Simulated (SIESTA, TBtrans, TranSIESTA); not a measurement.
# 3 atomic layers of Si(001) between NiSi2(001) leads (relaxed at zero bias, lead layers held): electron transport, part 3 of 4

A study of how the conductance of 3 atomic layers of Si(001) between NiSi2(001) leads (relaxed at zero bias, lead layers held) changes with the level of theory. The current runs along the third cell vector; the first and last atoms are layers of the leads.

SIESTA 5.4.2, TranSIESTA 5.4.2 and TBtrans 5.4.2; PBE, numerical atomic orbitals (DZP), PseudoDojo norm-conserving files converted to PSML; other levels are named step by step (the session's first sound run).

So far. Step 3 (One principal layer of the lead): SIESTA lists orbital radii in bohr. The longest on the lead's atoms, 6.84 bohr, is 3.62 Å, so two such orbitals overlap up to 7.24 Å; the nearest atoms of layers two apart are 12.39 Å apart. The projectors of the pseudopotentials let the Hamiltonian reach a little farther than the overlap. Step 4 (Self-consistent junction, 0 V): The open region is not held to a fixed charge; it ends 0.0086 electron under neutrality, which is small.

## 5. Transmission at zero bias

This step: PBE, numerical atomic orbitals (DZP), PseudoDojo norm-conserving files converted to PSML; open system by non-equilibrium Green functions (TBtrans 5.4.2).

With the Hamiltonian fixed, the transmission follows on an energy grid along the real axis; no further self-consistency is needed.

Input file TBT.fdf:

```
TS.Voltage 0 eV
%block TBT.k
  14 0 0 0.0
  0 14 0 0.0
  0 0 1 0.0
%endblock TBT.k
%block TBT.Contour.line
  from -0.62 eV to 0.62 eV
  delta 0.04 eV
  method mid-rule
%endblock TBT.Contour.line
TBT.T.Bulk true
TBT.DOS.Gf true
TBT.T.Eig 0
TBT.Elecs.Eta 0.0001 eV
%include DEV.fdf
```

Launch:

```
OMP_NUM_THREADS=1 mpirun -n 4 tbtrans TBT.fdf > dzp.tbt0.out
```

What it wrote:

```text
[set-up: chosen lines alone; mixer, timer, moment and ruler lines and repeats of a warning are left out throughout]
                           *  WELCOME TO TBtrans  *
reinit: Reading from file TBT.fdf
reinit: System Label: DEV
tbt: Number of transport k-points = 100
tbt: Electronic temperature (reference)             =  300.0000 K
tbt: No applied bias
tbt:           >> Electrodes <<
tbt: >> Left
tbt:   Chemical shift                               =    0.000000 eV
tbt:   Electronic temperature                       =  300.000000 K
tbt:   Electrode self-energy imaginary Eta          =  0.1000E-03 eV
tbt: >> Right
tbt:   Chemical shift                               =    0.000000 eV
tbt:   Electronic temperature                       =  300.000000 K
tbt:   Electrode self-energy imaginary Eta          =  0.1000E-03 eV
ts:              >> TBtrans contour <<
 Left principal cell is perfect!
 Right principal cell is perfect!
Region (17): [A]-device
  [ 13 -- 29 ]
  [ 1 -- 12 ]
  [ 13 -- 19 ]
  [ 30 -- 41 ]
Region (4): [TRI] device region
tbt: [memory] sum of electrode and sparse: 24.272 MB
tbt: Estimated file size of DEV.TBT.nc: 7.200 MB
[...]
Currents (ensure entire Fermi function window):
Left -> Right, V [V] / I [A]:  0.00000     V /  0.00000     A
Left -> Right, V [V] / P [W]:  0.00000     V /  0.00000     W
```

Elapsed: 7.2 min, on 4 MPI ranks of Arm Neoverse V1, shared host; peak memory 0.28 GiB.

Numbers from this step:

```
transmission at the Fermi level : 0.3353
open channels of the lead       : 0.9840
conductance                     : 0.3414 G₀
conductance per area            : 1.79e14 S/m²
```

One spin. Transmission against energy, zero at the Fermi level:

```
energy (eV)  transmission
     -0.600         0.409
     -0.560         0.388
     -0.480         0.370
     -0.440         0.353
     -0.360         0.308
     -0.320         0.296
     -0.240         0.274
     -0.200         0.273
     -0.160         0.305
     -0.080         0.339
     -0.040         0.331
      0.000         0.335
      0.040         0.354
      0.080         0.355
      0.160         0.413
      0.200         0.462
      0.240         0.449
      0.320         0.490
      0.360         0.502
      0.440         0.540
      0.480         0.533
      0.560         0.543
      0.600         0.551
```

At the mean Fermi level; k in fractions of b1, b2. Transmission by k, the first 40 of 100 rows:

```
      k1       k2    weight         t
 -0.4286        0    0.0102  3.83e-10
 -0.3571        0    0.0102  0.002359
 -0.2857        0    0.0102    0.1261
 -0.2143        0    0.0102      1.05
 -0.1429        0    0.0102    0.8617
-0.07143        0    0.0102       1.1
       0        0  0.005102     1.916
     0.5        0  0.005102  4.53e-10
 -0.4286  0.07143    0.0102   9.22e-9
 -0.3571  0.07143    0.0102   2.12e-9
 -0.2857  0.07143    0.0102    0.1286
 -0.2143  0.07143    0.0102    0.4951
 -0.1429  0.07143    0.0102    0.7625
-0.07143  0.07143    0.0102      1.25
       0  0.07143    0.0102     1.115
 0.07143  0.07143    0.0102      1.25
  0.1429  0.07143    0.0102    0.7625
  0.2143  0.07143    0.0102    0.4951
  0.2857  0.07143    0.0102    0.1286
  0.3571  0.07143    0.0102   2.12e-9
  0.4286  0.07143    0.0102   9.22e-9
     0.5  0.07143    0.0102   2.93e-9
 -0.4286   0.1429    0.0102   5.74e-9
 -0.3571   0.1429    0.0102   2.33e-8
 -0.2857   0.1429    0.0102   2.26e-8
 -0.2143   0.1429    0.0102    0.3729
 -0.1429   0.1429    0.0102    0.8883
-0.07143   0.1429    0.0102    0.8064
       0   0.1429    0.0102     1.214
 0.07143   0.1429    0.0102    0.8064
  0.1429   0.1429    0.0102    0.8883
  0.2143   0.1429    0.0102    0.3729
  0.2857   0.1429    0.0102   2.26e-8
  0.3571   0.1429    0.0102   2.33e-8
  0.4286   0.1429    0.0102   5.74e-9
     0.5   0.1429    0.0102   1.04e-9
 -0.4286   0.2143    0.0102   1.67e-6
 -0.3571   0.2143    0.0102   0.01845
 -0.2857   0.2143    0.0102    0.9476
 -0.2143   0.2143    0.0102    0.5326
```

Mulliken DOS an atom, one spin over height of the atomic layer and energy from the Fermi level.

Ten even steps from '0' (0.053 states/eV) to '9' (0.339 states/eV), each cell a mean:
```
633222223354
623122213253
636997896353
634123224253
523223224353
525555656242
524333334242
524233224252
524354323252
314233223131
413122213120
512011102131
402011102141
402121213141
413222224131
303221224143
202111113030
102222222120
101110111010
101110112010
101110111010
101000001010
```
Columns: height of the atomic layer (Å) from 11.5 to 26.8 (not evenly spaced); rows upwards: energy from the Fermi level (eV) from -0.6 to 0.6.

One spin. The open channels of the lead by energy, zero at the Fermi level:

```
energy (eV)  open channels of the lead
     -0.600                      0.954
     -0.560                      0.953
     -0.520                      0.933
     -0.480                      0.851
     -0.440                      0.831
     -0.400                      0.901
     -0.360                      0.826
     -0.320                      0.894
     -0.280                      0.800
     -0.240                      0.841
     -0.200                      0.923
     -0.160                       1.00
     -0.120                      0.923
     -0.080                      0.942
     -0.040                      0.943
      0.000                      0.984
      0.040                       1.02
      0.080                       1.07
      0.120                       1.17
      0.160                       1.23
      0.200                       1.35
      0.240                       1.21
      0.280                       1.33
      0.320                       1.37
      0.360                       1.43
      0.400                       1.42
      0.440                       1.43
      0.480                       1.43
      0.520                       1.51
      0.560                       1.41
      0.600                       1.53
```

One spin; device region. The density of states, device by energy, zero at the Fermi level; read off at these points:

```
energy (eV)  density of states, device (states/eV)
     -0.600                                   1.21
     -0.560                                   1.36
     -0.480                                   1.41
     -0.440                                   1.28
     -0.360                                   1.88
     -0.320                                   1.60
     -0.240                                   2.64
     -0.200                                   2.02
     -0.160                                   1.93
     -0.080                                   1.67
     -0.040                                   1.74
      0.000                                   1.78
      0.040                                   1.92
      0.080                                   1.96
      0.120                                   2.87
      0.160                                   2.29
      0.200                                   2.52
      0.240                                   2.38
      0.320                                   3.47
      0.360                                   2.47
      0.440                                   2.53
      0.480                                   4.71
      0.560                                   2.39
      0.600                                   2.57
```

The conductance is 0.341 G0. By hand: With G0 = 2e²/h = 77.48 µS, G = 0.341 × 77.48 µS = 26.5 µS, a resistance of 37.8 kΩ a cell. Per area that is a resistance of 0.00559 Ω µm², or 3.67 fΩ m² once the contact resistance of the lead's 0.9904 channels (thermal mean) is taken off.

## 6. Self-consistent junction, 0 V, case periodic cell

This step: PBE, numerical atomic orbitals (DZP), PseudoDojo norm-conserving files converted to PSML; periodic run of the junction (SIESTA 5.4.2).

Changed here: periodic cell. A periodic run needs no contour and no self-energies in its cycle; at zero bias it agrees with the open one where the leads screen well.

Input file DEV.fdf:

```
SystemLabel DEV
NumberOfAtoms 41
NumberOfSpecies 2
%block ChemicalSpeciesLabel
  1 28 Ni
  2 14 Si
%endblock ChemicalSpeciesLabel
LatticeConstant 1.0 Ang
%block LatticeVectors
  3.846661 0.000000 0.000000
  0.000000 3.846661 0.000000
  0.000000 0.000000 38.308500
%endblock LatticeVectors
AtomicCoordinatesFormat Ang
%block AtomicCoordinatesAndAtomicSpecies
  0.000000 0.000000 0.680000 1
  1.923330 0.000000 2.040000 2
  0.000000 1.923330 2.040000 2
  1.923330 1.923330 3.400000 1
  1.923330 0.000000 4.760000 2
  0.000000 1.923330 4.760000 2
  0.000000 0.000000 6.120000 1
  1.923330 0.000000 7.480000 2
  0.000000 1.923330 7.480000 2
  1.923330 1.923330 8.840000 1
  1.923330 0.000000 10.200000 2
  0.000000 1.923330 10.200000 2
  -0.000001 -0.000001 11.516706 1
  1.923330 -0.000000 12.838954 2
  -0.000000 1.923330 12.849889 2
  1.923330 1.923330 14.200818 1
  1.923330 -0.000000 15.443177 2
  -0.000000 1.923330 15.616329 2
  0.000000 -0.000000 17.093616 2
  1.923330 -0.000000 18.474690 2
  1.923331 1.923331 19.855141 2
  1.923330 0.000000 21.508990 2
  -0.000001 1.923328 21.334846 2
  -0.000003 -0.000003 22.759011 1
  1.923324 0.000036 24.125637 2
  0.000029 1.923325 24.115581 2
  1.923318 1.923315 25.457443 1
  1.923324 0.000035 26.787264 2
  0.000034 1.923325 26.787419 2
  0.000000 0.000000 28.108500 1
  1.923330 0.000000 29.468500 2
  0.000000 1.923330 29.468500 2
  1.923330 1.923330 30.828500 1
  1.923330 0.000000 32.188500 2
  0.000000 1.923330 32.188500 2
  0.000000 0.000000 33.548500 1
  1.923330 0.000000 34.908500 2
  0.000000 1.923330 34.908500 2
  1.923330 1.923330 36.268500 1
  1.923330 0.000000 37.628500 2
  0.000000 1.923330 37.628500 2
%endblock AtomicCoordinatesAndAtomicSpecies
XC.Functional GGA
XC.Authors PBE
PAO.BasisSize DZP
PAO.EnergyShift 0.01 Ry
PAO.SplitNorm 0.15
Mesh.Cutoff 300 Ry
ElectronicTemperature 300 K
Spin non-polarized
MaxSCFIterations 200
SCF.MustConverge true
SCF.DM.Tolerance 0.0001
SCF.H.Tolerance 0.001 eV
SCF.Mixer.Method Pulay
SCF.Mixer.Weight 0.05
SCF.Mixer.History 10
WriteMullikenPop 1
%block kgrid.MonkhorstPack
  8 0 0 0.0
  0 8 0 0.0
  0 0 2 0.0
%endblock kgrid.MonkhorstPack
%block TS.Elecs
  Left
  Right
%endblock TS.Elecs
%block TS.Elec.Left
  HS ELEC.TSHS
  DM-init bulk
  chemical-potential Left
  semi-inf-direction -A3
  electrode-position 1
  bulk true
  Eta 0.0001 eV
  Out-of-core true
  tbt.Out-of-core false
%endblock TS.Elec.Left
%block TS.Elec.Right
  HS ELEC.TSHS
  DM-init bulk
  chemical-potential Right
  semi-inf-direction +A3
  electrode-position end -1
  bulk true
  Eta 0.0001 eV
  Out-of-core true
  tbt.Out-of-core false
%endblock TS.Elec.Right
%block TS.ChemPots
  Left
  Right
%endblock TS.ChemPots
%block TS.ChemPot.Left
  mu V/2
  contour.eq
    begin
      C-Left
      T-Left
    end
%endblock TS.ChemPot.Left
%block TS.Contour.C-Left
  part circle
  from -130.0 eV + V/2 to -10 kT + V/2
  points 40
  method g-legendre
%endblock TS.Contour.C-Left
%block TS.Contour.T-Left
  part tail
  from prev to inf
  points 10
  method g-fermi
%endblock TS.Contour.T-Left
%block TS.ChemPot.Right
  mu -V/2
  contour.eq
    begin
      C-Right
      T-Right
    end
%endblock TS.ChemPot.Right
%block TS.Contour.C-Right
  part circle
  from -130.0 eV - V/2 to -10 kT - V/2
  points 40
  method g-legendre
%endblock TS.Contour.C-Right
%block TS.Contour.T-Right
  part tail
  from prev to inf
  points 10
  method g-fermi
%endblock TS.Contour.T-Right
TS.Elecs.Neglect.Principal true
TS.Contours.Eq.Pole 2.5 eV
%block TS.Contours.nEq
  neq
%endblock TS.Contours.nEq
%block TS.Contour.nEq.neq
  part line
  from -|V|/2 - 5 kT to |V|/2 + 5 kT
  delta 0.02 eV
  method mid-rule
%endblock TS.Contour.nEq.neq
Diag.ParallelOverK true
SaveElectrostaticPotential true
DM.UseSaveDM true
SolutionMethod diagon
TS.HS.Save true
```

Launch:

```
OMP_NUM_THREADS=1 mpirun -n 4 siesta DEV.fdf > periodic.scf0.out
```

What it wrote:

```text
[...]
initatomlists: Number of atoms, orbitals, and projectors:     41   605   738
siesta: k-grid: Number of k-points = 77
Attempting to read DM from file... Failed...
InitMesh: MESH = 48 x 48 x 400 = 921600
[...]
iscf     Eharris(eV)        E_KS(eV)     FreeEng(eV)     dDmax    Ef(eV) dHmax(eV)
[...]
scf:   22   -58120.264351   -58120.264344   -58120.292105  0.000043 -3.738036  0.003006
   scf:   23   -58120.264353   -58120.264348   -58120.292108  0.000048 -3.738008  0.002620
   scf:   24   -58120.264385   -58120.264367   -58120.292115  0.000056 -3.737923  0.002854
   scf:   25   -58120.264388   -58120.264378   -58120.292118  0.000056 -3.737881  0.000947
[...]
SCF Convergence by DM+H criterion
max |DM_out - DM_in|         :     0.0000556056
max |H_out - H_in|      (eV) :     0.0009467925
SCF cycle converged after 25 iterations
siesta:         Total =  -58120.264378
siesta:         Fermi =      -3.737881
Job completed
```

Run time: 12 min. Hardware: 4 MPI ranks; peak memory 1.8 GiB.

Counted from each run's Fermi level, the end layer's on-site energies lie 0.019 eV from those of the bulk electrode, a small step on average.

## 7. Transmission at zero bias, case periodic cell

This step: PBE, numerical atomic orbitals (DZP), PseudoDojo norm-conserving files converted to PSML; Hamiltonian of the periodic cell between leads' self-energies (TBtrans 5.4.2).

Edit TBT.fdf of step 5 so:

```diff
@@ -1,2 +1,3 @@
 TS.Voltage 0 eV
+TBT.HS DEV.TSHS
 %block TBT.k
```

Launch:

```
OMP_NUM_THREADS=1 mpirun -n 4 tbtrans TBT.fdf > periodic.tbt0.out
```

What it wrote:

```text
[set-up: chosen lines alone; mixer, timer, moment and ruler lines and repeats of a warning are left out throughout]
                           *  WELCOME TO TBtrans  *
reinit: Reading from file TBT.fdf
reinit: System Label: DEV
tbt: Number of transport k-points = 100
tbt: Electronic temperature (reference)             =  300.0000 K
tbt: No applied bias
tbt:           >> Electrodes <<
tbt: >> Left
tbt:   Chemical shift                               =    0.000000 eV
tbt:   Electronic temperature                       =  300.000000 K
[...]
tbt:   Chemical shift                               =    0.000000 eV
tbt:   Electronic temperature                       =  300.000000 K
tbt:   Electrode self-energy imaginary Eta          =  0.1000E-03 eV
ts:              >> TBtrans contour <<
 Left principal cell is perfect!
 Right principal cell is perfect!
Region (17): [A]-device
  [ 13 -- 29 ]
  [ 1 -- 12 ]
  [ 13 -- 19 ]
  [ 30 -- 41 ]
Region (4): [TRI] device region
tbt: [memory] sum of electrode and sparse: 24.272 MB
tbt: Estimated file size of DEV.TBT.nc: 7.200 MB
[...]
Currents (ensure entire Fermi function window):
Left -> Right, V [V] / I [A]:  0.00000     V /  0.00000     A
Left -> Right, V [V] / P [W]:  0.00000     V /  0.00000     W
```

Elapsed: 7.2 min, on 4 MPI ranks; peak memory 0.29 GiB.

One spin. Table of transmission by energy, zero at the Fermi level:

energy (eV), transmission and a bar from the least value:
```
   -0.600      0.396 ##############
   -0.560      0.386 #############
   -0.520      0.396 ##############
   -0.480      0.341 ########
   -0.440      0.326 #######
   -0.400      0.288 ###
   -0.360      0.296 ####
   -0.320      0.287 ###
   -0.280      0.285 ###
   -0.240      0.256 
   -0.200      0.294 ####
   -0.160      0.357 ##########
   -0.120      0.338 ########
   -0.080      0.333 ########
   -0.040      0.325 #######
    0.000      0.333 ########
    0.040      0.357 ##########
    0.080      0.354 ##########
    0.120      0.399 ##############
    0.160      0.433 #################
    0.200      0.466 #####################
    0.240      0.445 ###################
    0.280      0.481 ######################
    0.320      0.500 ########################
    0.360      0.538 ############################
    0.400      0.538 ############################
    0.440      0.548 #############################
    0.480      0.521 ##########################
    0.520      0.558 ##############################
    0.560      0.547 #############################
    0.600      0.561 ##############################
```

The conductance is 0.340 G0, within 0.5 % of that of the case PBE, DZP. Per area that is a resistance of 0.00562 Ω µm², or 3.69 fΩ m² once the contact resistance of the lead's 0.9904 channels (thermal mean) is taken off.

## 8. The junction at zero bias, case basis SZP, periodic cell

This step: PBE, numerical atomic orbitals (SZP), PseudoDojo norm-conserving files converted to PSML; periodic run of the junction (SIESTA 5.4.2).

Changed here: basis SZP, periodic cell. A smaller basis is cheaper as a rule and a larger one more complete; the conductance shows what that is worth. The electrode was run again at this level first.

Edit DEV.fdf of step 6 so:

```diff
@@ -59,3 +59,3 @@
 XC.Authors PBE
-PAO.BasisSize DZP
+PAO.BasisSize SZP
 PAO.EnergyShift 0.01 Ry
```

Launch:

```
OMP_NUM_THREADS=1 mpirun -n 4 siesta DEV.fdf > szp.scf0.out
```

What it wrote:

```text
[...]
initatomlists: Number of atoms, orbitals, and projectors:     41   417   738
siesta: k-grid: Number of k-points = 77
Attempting to read DM from file... Failed...
InitMesh: MESH = 48 x 48 x 400 = 921600
[...]
iscf     Eharris(eV)        E_KS(eV)     FreeEng(eV)     dDmax    Ef(eV) dHmax(eV)
[...]
scf:   24   -58109.861766   -58109.861767   -58109.888653  0.000029 -3.688775  0.002817
   scf:   25   -58109.861768   -58109.861767   -58109.888654  0.000050 -3.688953  0.001463
   scf:   26   -58109.861777   -58109.861772   -58109.888655  0.000040 -3.688979  0.001146
   scf:   27   -58109.861779   -58109.861775   -58109.888656  0.000018 -3.688981  0.000900
[...]
SCF Convergence by DM+H criterion
max |DM_out - DM_in|         :     0.0000181468
max |H_out - H_in|      (eV) :     0.0008996367
SCF cycle converged after 27 iterations
siesta:         Total =  -58109.861775
siesta:         Fermi =      -3.688981
Job completed
```

Run time: 4.2 min. Hardware: 4 MPI ranks; peak memory 1.5 GiB.

Counted from each run's Fermi level, the end layer's on-site energies lie 0.035 eV from those of the bulk electrode, a small step on average. The largest force on an atom between the electrode layers is 0.55 eV/Å.

## 9. T(E) at 0 V, case basis SZP, periodic cell

This step: PBE, numerical atomic orbitals (SZP), PseudoDojo norm-conserving files converted to PSML; Hamiltonian of the periodic cell between leads' self-energies (TBtrans 5.4.2).

TBT.fdf is that of step 7.

Launch:

```
OMP_NUM_THREADS=1 mpirun -n 4 tbtrans TBT.fdf > szp.tbt0.out
```

What it wrote:

```text
[set-up: chosen lines alone; mixer, timer, moment and ruler lines and repeats of a warning are left out throughout]
                           *  WELCOME TO TBtrans  *
reinit: Reading from file TBT.fdf
reinit: System Label: DEV
tbt: Number of transport k-points = 100
tbt: Electronic temperature (reference)             =  300.0000 K
tbt: No applied bias
tbt:           >> Electrodes <<
tbt: >> Left
tbt:   Chemical shift                               =    0.000000 eV
tbt:   Electronic temperature                       =  300.000000 K
[...]
tbt:   Chemical shift                               =    0.000000 eV
tbt:   Electronic temperature                       =  300.000000 K
tbt:   Electrode self-energy imaginary Eta          =  0.1000E-03 eV
ts:              >> TBtrans contour <<
 Left principal cell is perfect!
 Right principal cell is perfect!
Region (17): [A]-device
  [ 13 -- 29 ]
  [ 1 -- 12 ]
  [ 13 -- 19 ]
  [ 30 -- 41 ]
Region (4): [TRI] device region
tbt: [memory] sum of electrode and sparse: 15.962 MB
tbt: Estimated file size of DEV.TBT.nc: 4.976 MB
[...]
Currents (ensure entire Fermi function window):
Left -> Right, V [V] / I [A]:  0.00000     V /  0.00000     A
Left -> Right, V [V] / P [W]:  0.00000     V /  0.00000     W
```

Elapsed: 2.4 min, on 4 MPI ranks; peak memory 0.24 GiB.

One spin. Table of transmission by energy, zero at the Fermi level:

```
energy (eV)  transmission
     -0.600         0.376
     -0.560         0.367
     -0.480         0.310
     -0.440         0.296
     -0.360         0.235
     -0.320         0.243
     -0.240         0.229
     -0.200         0.302
     -0.160         0.311
     -0.120         0.314
     -0.080         0.289
     -0.040         0.303
      0.000         0.304
      0.040         0.309
      0.080         0.326
      0.160         0.396
      0.200         0.439
      0.240         0.429
      0.320         0.464
      0.360         0.468
      0.440         0.485
      0.480         0.471
      0.560         0.510
      0.600         0.514
```

The conductance is 0.307 G0, 10 % under that of the case PBE, DZP. Per area that is a resistance of 0.00622 Ω µm², or 4.32 fΩ m² once the contact resistance of the lead's 1.003 channels (thermal mean) is taken off.

(Part 3 of 4 ends here.)

[Logs are printed without paths, hosts, clocks, repeated set-up lines and the standing remarks that a program may print on its own settings, such as how far it seeks lower states.]

[Hosts, paths, dates, database ids (printed as entryN), source tags and the programs' standing remarks are cut or masked in the printed files.]

[The hand estimate by Mott's formula is printed only where it lies within 25 % of the full integral.]
